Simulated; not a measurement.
# The germanene bilayer (AB) between two gates, part 2 of 3

How do the bands of the germanene bilayer (AB) follow a displacement field between two gates?

Plane-wave DFT, PBE-D3(BJ), built-in PAW.

So far. Step 2 (Relaxing the slab): The lattice constant a goes from 4.060 to 4.008 Å.

## 3. Gated layer, displacement field 0

The slab is cut off from its images along the normal. Two sheets of opposite charge stand for the gates, so the stack stays neutral in a displacement field; barriers ahead of the sheets keep electrons from leaking to them. The uncharged case sets the zero.

The cell differs from the one that the last finished run ended in (c 32.560 → 38.684 Å).

input.yaml reads:

```yaml
crystal:
  lattice:
    - [4.0075073899, 0.0, 0.0]
    - [-2.0037536949, 3.4706032055, 0.0]
    - [0.0, 0.0, 38.6843774425]
  atoms:
    - { symbol: Ge, position: [0.6666666667, 0.3333333333, 0.4446239319] }
    - { symbol: Ge, position: [0.3333333333, 0.6666666667, 0.4636562116] }
    - { symbol: Ge, position: [0.0, 0.0, 0.5363437884] }
    - { symbol: Ge, position: [0.6666666667, 0.3333333333, 0.5553760681] }
  periodic: [true, true, false]
  symmetry: { detect: true }
kpoints:
  mp_grid: { grid: [42, 42, 1] }
  band_path:
    path: [[0, 0, 0], [0.5, 0, 0], [0.33333333, 0.33333333, 0], [0, 0, 0]]
    npoints: 16
hamiltonian:
  xc: pbe
  dispersion: d3bj
scf:
  occupations: { method: fermi_dirac, width: 0.05 }
  convergence: { dr2_threshold: 1.0e-10 }
output:
  forces: true
  eigenvalues: true
  dos: { projected: true, e_range: [-3, 3], de: 0.01 }
  write_potential: true
  write_density: true
  volumetric_format: npy
  elf: true
external_charges:
  - { charge: 0, barrier: 10, axis: 3, height: 25.984, sigma: 0.25 }
  - { charge: 0, barrier: 10, axis: 3, height: 12.7, sigma: 0.25 }
```

Run with:

```console
$ dft run input.yaml --threads 4 --pin off --max-ram 6144MiB --backend cpu --events-out ev --progress --plain --runs-dir out
```

Numbers of over 12 decimals in the logs are rounded to 6 here.

Log:

```text
[...]
Crystal: 4 atoms, lattice volume = 538.040 Å³
Basis set: ecut = 420 eV, 10569 PW (Γ), exchange–correlation on 54×54×540 points (8 copies of the dense FFT grid, shifted against one another)
Bands: 34, of which v1, the nominal top of the filled ones, is band 28 counted from 1 (27 counted from 0)
Symmetry: 6 space group operations
k-points: 169 of 1764 (time reversal used)
[...]
SCF iter   1: F=—  HF=-17178.985100 eV  |F-HF|=—  |Δ(HF+E_count)|=         —  Δρ=1.59e-3  dr2=2.12e-2  ethr=1.77e-3  ⟨swp⟩=12.0  Hψ=34115  notcnv=0
[...]
SCF iter   9: F=-17178.976281 eV  HF=-17178.976281 eV  |F-HF|=1.87e-9  |Δ(HF+E_count)|=   6.00e-9  Δρ=1.23e-7  dr2=7.93e-11  ethr=1.00e-12  ⟨swp⟩=15.9  Hψ=55369  notcnv=0
SCF 1 converged in 9 iterations: F = -17178.976281 eV  dr2 = 7.93e-11
[...]
NSCF: frozen V_eff on 49 k-points
SCF converged after 9 iterations
Free energy (F): -17178.976281 eV
[...]
Internal energy: -17178.972379 eV  (E = F + TS)
E sigma→0 (E₀):  -17178.974330 eV
Entropy (-TS):   -0.003902 eV (-0.975 meV/atom)
Fermi energy:    -4.522059 eV
[...]
--- Forces (eV/Å), atoms and charges each counted from 1 ---
  atom   1  Ge     0.00000000    -0.00000000     0.00007192
  atom   2  Ge    -0.00000000     0.00000000    -0.00523217
  atom   3  Ge    -0.00000000    -0.00000000     0.00523183
  atom   4  Ge    -0.00000000     0.00000000    -0.00007120
  external charge   1     0.00000000     0.00000000     0.00103514
  external charge   2     0.00000000     0.00000000    -0.00103411
  max |Σ_I F_I| component, the external charges' with the atoms': 1.40e-6 eV/Å
--- Band table (eV; the first three rows and the last of 169) ---
  k-point 0: bands = [... 24 lower, -4.8616, -4.8616, -4.8227, -4.8227, -3.9051, -3.4595, -2.3874, -0.9302, ... 2 higher]
  k-point 1: bands = [... 24 lower, -5.0178, -4.8959, -4.8940, -4.8190, -3.7609, -3.3680, -2.3859, -0.9763, ... 2 higher]
  k-point 2: bands = [... 24 lower, -5.3329, -5.0811, -4.9637, -4.8328, -3.4668, -3.1453, -2.3817, -1.0816, ... 2 higher]
  k-point 168: bands = [... 24 lower, -8.2764, -8.2764, -5.1941, -4.6366, -4.6366, -3.9703, 0.2768, 0.2768, ... 2 higher]
```

Elapsed: 2.1 min, on 4 threads of Arm Neoverse V1, shared host; peak memory 2.3 GiB; 8.3 min of CPU time.

This step gave:

```yaml
energy_at_zero_smearing: -17178.9743 eV
potential_beyond_the_upper_barrier_and_gate_less_the_barrier_from_the_fermi_level: 4.522 eV
```

Running mean over a fixed 2.7 Å (it still follows the layers) of the planar mean; beyond a gate it holds the 10 eV model barrier. The electron's electrostatic potential energy less the Fermi level by z:

z (Å), electron's electrostatic potential energy less the Fermi level (eV) and a bar from the least value:
```
        4       14.5 ##############################
        5       14.5 ##############################
        6       14.5 ##############################
        7       14.5 ##############################
        8       14.5 ##############################
        9       14.5 ##############################
       10       14.5 ##############################
       11       14.5 ##############################
       12       12.1 ##########################
       13        8.4 ####################
       14        5.0 ###############
       15        4.0 ##############
       16        0.7 ########
       17       -3.9 #
       18       -4.3 #
       19       -1.5 #####
       20       -2.3 ####
       21       -4.7 
       22       -2.8 ###
       23        2.2 ###########
       24        4.3 ##############
       25        5.9 #################
       26        9.6 ######################
       27       13.2 ############################
       28       14.5 ##############################
       29       14.5 ##############################
       30       14.5 ##############################
       31       14.5 ##############################
       32       14.5 ##############################
       33       14.5 ##############################
       34       14.5 ##############################
       35       14.5 ##############################
```

The density of states has structure finer than the step of the table below, so its rows give means over 0.1 eV, whole bins alone (the curve runs from -3 to 1.99 eV). Peaks (eV: height): -2.85: 5.28, -2.71: 4.47, -2.01: 4.50, -1.27: 4.49, -1.23: 4.24, -0.79: 4.37, 0.44: 4.59.

The density of states by energy, zero at the Fermi level; means over each step:

```
energy (eV)  density of states (states/eV a cell)
       -2.9                                  3.52
       -2.8                                  3.99
       -2.7                                  3.62
       -2.6                                  1.98
       -2.5                                  1.72
       -2.4                                  1.55
       -2.3                                  1.57
       -2.2                                  2.39
       -2.1                                  2.48
       -2.0                                  3.43
       -1.9                                  2.90
       -1.8                                  2.72
       -1.7                                  3.02
       -1.6                                  2.46
       -1.5                                  2.12
       -1.4                                  1.91
       -1.3                                  2.50
       -1.2                                  3.18
       -1.1                                  2.94
       -1.0                                  2.62
       -0.9                                  3.14
       -0.8                                  3.77
       -0.7                                  3.03
       -0.6                                  2.47
       -0.5                                  2.14
       -0.4                                  1.89
       -0.3                                  1.23
       -0.2                                 0.847
       -0.1                                 0.578
        0.0                                 0.258
        0.1                                 0.273
        0.2                                  1.36
        0.3                                  1.61
        0.4                                  2.72
        0.5                                  2.03
        0.6                                  1.76
        0.7                                  1.24
        0.8                                  1.20
        0.9                                  1.53
        1.0                                  1.94
        1.1                                  2.50
        1.2                                  2.12
        1.3                                  1.91
        1.4                                  1.80
        1.5                                  1.75
        1.6                                  1.74
        1.7                                  1.75
        1.8                                  1.88
        1.9                                  2.39
```

Projected DOS per atom over height of the atomic layer and energy from the Fermi level. Layers: Ge Ge Ge Ge from below.

Ten even steps from '_' (0.08 states/eV) to '@' (0.86 states/eV), each cell a mean:
```
##++++##
++----++
++----++
**++++**
++====++
--::::--
%%----%%
++::::++
________
__....__
==++++==
**####**
@@@@@@@@
@@****@@
%%****%%
**++++**
%%####%%
%%%%%%%%
++++++++
--====--
##@@@@##
##@@@@##
```
Columns: height of the atomic layer (Å) from 17.2 to 21.5 (not evenly spaced); rows upwards: energy from the Fermi level (eV) from -2.98 to 1.97.

Electronic bands along the path, in eV, zero at the Fermi level:

```
  point  band 25  band 26  band 27  band 28  band 29  band 30  band 31  band 32
      Γ    -0.34    -0.34    -0.30    -0.30     0.62     1.06     2.13     3.59
halfway    -2.93    -1.46    -1.17    -1.07     1.29     1.97     2.28     3.55
      M    -2.11    -1.89    -1.67    -0.92     0.15     0.89     1.92     2.62
halfway    -3.30    -2.88    -1.26    -0.70     0.46     1.01     3.50     3.64
      K    -3.75    -3.75    -0.67    -0.11    -0.11     0.55     4.80     4.80
halfway    -2.79    -2.16    -1.89    -0.94     1.78     2.13     3.31     3.81
      Γ    -0.34    -0.34    -0.30    -0.30     0.62     1.06     2.13     3.59
```

Electrostatic potential energy in the ca plane at fractional y = 0.333, with atoms of Ge within 0.2 Å of it. With pseudopotentials it is smooth inside the atoms' cores, unlike the true potential.

Ten even steps from '0' (-37 eV) to '9' (10 eV), each cell a mean:
```
99999998777777777655667777776655677777777789
99999998777777776311357777775311367777777789
99999998777777775100036777764000046777777789
99999998777777764000036777763000046777777789
99999998777777775100046777764100157777777789
99999998777777776422367777776422467777777789
99999998777777777665667777776656677777777789
99999998777777777776667777776667777777777789
99999998777777777776666777766667777777777789
99999998777777777776666777766667777777777789
99999998777777777776667777776667777777777789
```
Columns run along c (16.0 Å, from fractional 0.27 to 0.68 of the cell; values clipped at the 3rd and 97th percentile), rows up along a (4.0 Å). Atoms in or near the plane, at fractional coordinates: Ge at (0.44, 0.67), Ge at (0.56, 0.67).

ELF in the ca plane at fractional y = 0.333, with atoms of Ge within 0.2 Å of it. It is the smooth field of the valence electrons, not physical close to the nuclei.

Ten even steps from '0' (0.00) to '9' (0.64), each cell a mean:
```
00000000000012579888887411378888897521000000
00000000000024798755565311356655689742000000
00000000000125897410344211244311479852100000
00000000000126997311144200244211379963100000
00000000000025897521354211245311579852100000
00000000000014799765676311367656799741000000
00000000000002468888987411478988887420000000
00000000000000135678887522478887653200000000
00000000000000012356677522577665321000000000
00000000000000012356677522577665421000000000
00000000000001235788887522478888754210000000
```
Columns run along c (16.0 Å, from fractional 0.27 to 0.68 of the cell), rows up along a (4.0 Å). Atoms in or near the plane, at fractional coordinates: Ge at (0.44, 0.67), Ge at (0.56, 0.67).

Valence density in the ca plane at fractional y = 0.333, with atoms of Ge within 0.2 Å of it. It is the smooth field of the valence electrons, not physical close to the nuclei.

Values in e/Å³, 6 rows by 16 columns, each cell a mean:
```
 0  0  0  0  0  0  0  0  0  0  0  1  0  0  0  0
 0  0  0  0  0  0 10  7  0  0  2 15  0  0  0  0
 0  0  0  0  0  0  5  4  0  0  1  7  0  0  0  0
 0  0  0  0  0  0  0  0  0  0  0  0  0  0  0  0
 0  0  0  0  0  0  0  0  0  0  0  0  0  0  0  0
 0  0  0  0  0  0  0  0  0  0  0  0  0  0  0  0
```
Columns run along c (16.0 Å, from fractional 0.27 to 0.68 of the cell), rows up along a (4.0 Å). Atoms in or near the plane, at fractional coordinates: Ge at (0.44, 0.67), Ge at (0.56, 0.67).

There is no gap.

## 4. Gated layer, displacement field 0.543 V/nm

input.yaml, as its differences from that of step 3:

```diff
@@ -26,3 +26,2 @@
   eigenvalues: true
-  dos: { projected: true, e_range: [-3, 3], de: 0.01 }
   write_potential: true
@@ -30,5 +29,6 @@
   volumetric_format: npy
-  elf: true
 external_charges:
   - { charge: 0, barrier: 10, axis: 3, height: 25.984, sigma: 0.25 }
+  - { charge: -0.004173, axis: 3, height: 27.484, sigma: 0.5 }
   - { charge: 0, barrier: 10, axis: 3, height: 12.7, sigma: 0.25 }
+  - { charge: 0.004173, axis: 3, height: 11.2, sigma: 0.5 }
```

Log:

```text
[...]
Crystal: 4 atoms, lattice volume = 538.040 Å³
Basis set: ecut = 420 eV, 10569 PW (Γ), exchange–correlation on 54×54×540 points (8 copies of the dense FFT grid, shifted against one another)
Bands: 34, of which v1, the nominal top of the filled ones, is band 28 counted from 1 (27 counted from 0)
Symmetry: 6 space group operations
k-points: 169 of 1764 (time reversal used)
[...]
SCF iter  12: F=-17178.975282 eV  HF=-17178.975282 eV  |F-HF|=3.20e-10  |Δ(HF+E_count)|=   1.16e-9  Δρ=3.41e-8  dr2=6.28e-12  ethr=1.00e-12  ⟨swp⟩=18.7  Hψ=45456  notcnv=0
SCF 1 converged in 12 iterations: F = -17178.975282 eV  dr2 = 6.28e-12
[...]
SCF converged after 12 iterations
Free energy (F): -17178.975282 eV
[...]
Internal energy: -17178.971380 eV  (E = F + TS)
E sigma→0 (E₀):  -17178.973331 eV
Entropy (-TS):   -0.003902 eV (-0.976 meV/atom)
Fermi energy:    -4.522307 eV
[...]
--- Forces (eV/Å), atoms and charges each counted from 1 ---
  atom   1  Ge     0.00000000     0.00000000    -0.00107557
  atom   2  Ge     0.00000000     0.00000000    -0.00409627
  atom   3  Ge     0.00000000     0.00000000     0.00633505
  atom   4  Ge     0.00000000     0.00000000    -0.00102778
  external charge   1     0.00000000     0.00000000     0.00096921
  external charge   2     0.00000000     0.00000000    -0.00011330
  external charge   3     0.00000000     0.00000000    -0.00110488
  external charge   4     0.00000000     0.00000000     0.00011325
  max |Σ_I F_I| component, the external charges' with the atoms': 2.94e-7 eV/Å
--- Band table (eV; the first three rows and the last of 169) ---
  k-point 0: bands = [... 24 lower, -4.8622, -4.8622, -4.8226, -4.8226, -3.9055, -3.4598, -2.3880, -0.9305, ... 2 higher]
  k-point 1: bands = [... 24 lower, -5.0182, -4.8960, -4.8944, -4.8190, -3.7613, -3.3683, -2.3866, -0.9766, ... 2 higher]
  k-point 2: bands = [... 24 lower, -5.3332, -5.0814, -4.9641, -4.8330, -3.4672, -3.1456, -2.3823, -1.0819, ... 2 higher]
  k-point 168: bands = [... 24 lower, -8.2805, -8.2729, -5.1945, -4.6414, -4.6323, -3.9705, 0.2661, 0.2865, ... 2 higher]
```

Run time: 2.2 min. Hardware: 4 threads; peak memory 2.3 GiB.

This step gave:

- energy at zero smearing: -17178.9733 eV
- potential beyond the upper barrier and gate, less the barrier, from the Fermi level: 4.777 eV

The electronic bands at the labelled points (eV, zero at the Fermi level):

```
  point  band 25  band 26  band 27  band 28  band 29  band 30  band 31  band 32
      Γ    -0.34    -0.34    -0.30    -0.30     0.62     1.06     2.13     3.59
halfway    -2.93    -1.46    -1.17    -1.07     1.29     1.96     2.28     3.55
      M    -2.11    -1.89    -1.67    -0.92     0.15     0.89     1.92     2.62
halfway    -3.30    -2.88    -1.26    -0.70     0.46     1.01     3.50     3.64
      K    -3.76    -3.75    -0.67    -0.12    -0.11     0.55     4.79     4.81
halfway    -2.79    -2.16    -1.89    -0.94     1.78     2.13     3.31     3.81
      Γ    -0.34    -0.34    -0.30    -0.30     0.62     1.06     2.13     3.59
```

There is no gap.

Of the bands kept, 2 cross the Fermi level on this path.

## 5. Gated layer, displacement field 1.09 V/nm

input.yaml, as its differences from that of step 4:

```diff
@@ -31,4 +31,4 @@
   - { charge: 0, barrier: 10, axis: 3, height: 25.984, sigma: 0.25 }
-  - { charge: -0.004173, axis: 3, height: 27.484, sigma: 0.5 }
+  - { charge: -0.008345, axis: 3, height: 27.484, sigma: 0.5 }
   - { charge: 0, barrier: 10, axis: 3, height: 12.7, sigma: 0.25 }
-  - { charge: 0.004173, axis: 3, height: 11.2, sigma: 0.5 }
+  - { charge: 0.008345, axis: 3, height: 11.2, sigma: 0.5 }
```

Log:

```text
[...]
Crystal: 4 atoms, lattice volume = 538.040 Å³
Basis set: ecut = 420 eV, 10569 PW (Γ), exchange–correlation on 54×54×540 points (8 copies of the dense FFT grid, shifted against one another)
Bands: 34, of which v1, the nominal top of the filled ones, is band 28 counted from 1 (27 counted from 0)
Symmetry: 6 space group operations
k-points: 169 of 1764 (time reversal used)
[...]
--- Band table (eV; the first three rows and the last of 169) ---
  k-point 0: bands = [... 24 lower, -4.8641, -4.8641, -4.8224, -4.8224, -3.9065, -3.4609, -2.3900, -0.9314, ... 2 higher]
  k-point 1: bands = [... 24 lower, -5.0194, -4.8965, -4.8958, -4.8193, -3.7623, -3.3693, -2.3885, -0.9776, ... 2 higher]
  k-point 2: bands = [... 24 lower, -5.3343, -5.0820, -4.9652, -4.8335, -3.4682, -3.1467, -2.3841, -1.0828, ... 2 higher]
  k-point 168: bands = [... 24 lower, -8.2852, -8.2699, -5.1954, -4.6468, -4.6285, -3.9711, 0.2546, 0.2954, ... 2 higher]
[key lines of the parts left out:]
SCF converged after 12 iterations
Free energy (F): -17178.972285 eV
Fermi energy:    -4.523089 eV
```

Elapsed: 2.3 min, on 4 threads; peak memory 2.3 GiB.

There is no gap.

## 6. Gated layer, displacement field 2.17 V/nm

input.yaml, as its differences from that of step 5:

```diff
@@ -26,2 +26,3 @@
   eigenvalues: true
+  dos: { projected: true, e_range: [-3, 3], de: 0.01 }
   write_potential: true
@@ -29,6 +30,7 @@
   volumetric_format: npy
+  elf: true
 external_charges:
   - { charge: 0, barrier: 10, axis: 3, height: 25.984, sigma: 0.25 }
-  - { charge: -0.008345, axis: 3, height: 27.484, sigma: 0.5 }
+  - { charge: -0.01669, axis: 3, height: 27.484, sigma: 0.5 }
   - { charge: 0, barrier: 10, axis: 3, height: 12.7, sigma: 0.25 }
-  - { charge: 0.008345, axis: 3, height: 11.2, sigma: 0.5 }
+  - { charge: 0.01669, axis: 3, height: 11.2, sigma: 0.5 }
```

Log:

```text
[...]
Crystal: 4 atoms, lattice volume = 538.040 Å³
Basis set: ecut = 420 eV, 10569 PW (Γ), exchange–correlation on 54×54×540 points (8 copies of the dense FFT grid, shifted against one another)
Bands: 34, of which v1, the nominal top of the filled ones, is band 28 counted from 1 (27 counted from 0)
Symmetry: 6 space group operations
k-points: 169 of 1764 (time reversal used)
[...]
--- Band table (eV; the first three rows and the last of 169) ---
  k-point 0: bands = [... 24 lower, -4.8712, -4.8712, -4.8221, -4.8221, -3.9106, -3.4650, -2.3978, -0.9350, ... 2 higher]
  k-point 1: bands = [... 24 lower, -5.0243, -4.9013, -4.8984, -4.8205, -3.7665, -3.3735, -2.3962, -0.9813, ... 2 higher]
  k-point 2: bands = [... 24 lower, -5.3385, -5.0847, -4.9699, -4.8356, -3.4725, -3.1510, -2.3914, -1.0864, ... 2 higher]
  k-point 168: bands = [... 24 lower, -8.2961, -8.2656, -5.1994, -4.6592, -4.6228, -3.9737, 0.2289, 0.3104, ... 2 higher]
[key lines of the parts left out:]
SCF converged after 12 iterations
Free energy (F): -17178.960298 eV
Fermi energy:    -4.526243 eV
```

The job ended after 2.3 min (4 threads; peak memory 2.3 GiB; 9.3 min of CPU time).

The density of states has structure finer than the step of the table below, so its rows give means over 0.2 eV, whole bins alone (the curve runs from -3 to 1.99 eV). Peaks (eV: height): -2.85: 5.30, -2.71: 4.43, -2.01: 4.38, -1.27: 4.48, -1.23: 4.26, -0.79: 4.36, 0.44: 4.55.

Table of density of states by energy, zero at the Fermi level; means over each step:

```
energy (eV)  density of states (states/eV a cell)
       -2.8                                  4.11
       -2.6                                  2.19
       -2.4                                  1.56
       -2.2                                  2.25
       -2.0                                  3.05
       -1.8                                  2.83
       -1.6                                  2.53
       -1.4                                  1.93
       -1.2                                  3.07
       -1.0                                  2.78
       -0.8                                  3.57
       -0.6                                  2.48
       -0.4                                  1.83
       -0.2                                 0.842
        0.0                                 0.305
        0.2                                  1.15
        0.4                                  2.46
        0.6                                  1.52
        0.8                                  1.23
        1.0                                  1.99
        1.2                                  2.22
        1.4                                  1.81
        1.6                                  1.74
        1.8                                  1.92
```

There is no gap.

(Continued in part 3 of 3.)

[Logs are printed without paths, hosts, clocks, repeated set-up lines and the standing remarks that a program may print on its own settings, such as how far it seeks lower states.]

[Hosts, paths, dates, database ids (printed as entryN), source tags and the programs' standing remarks are cut or masked in the printed files.]

[Maps of the electrostatic potential energy from the program leave out the sawtooth potential of an applied field or a dipole correction, so their vacuum need not be flat; planar profiles and work functions include it.]
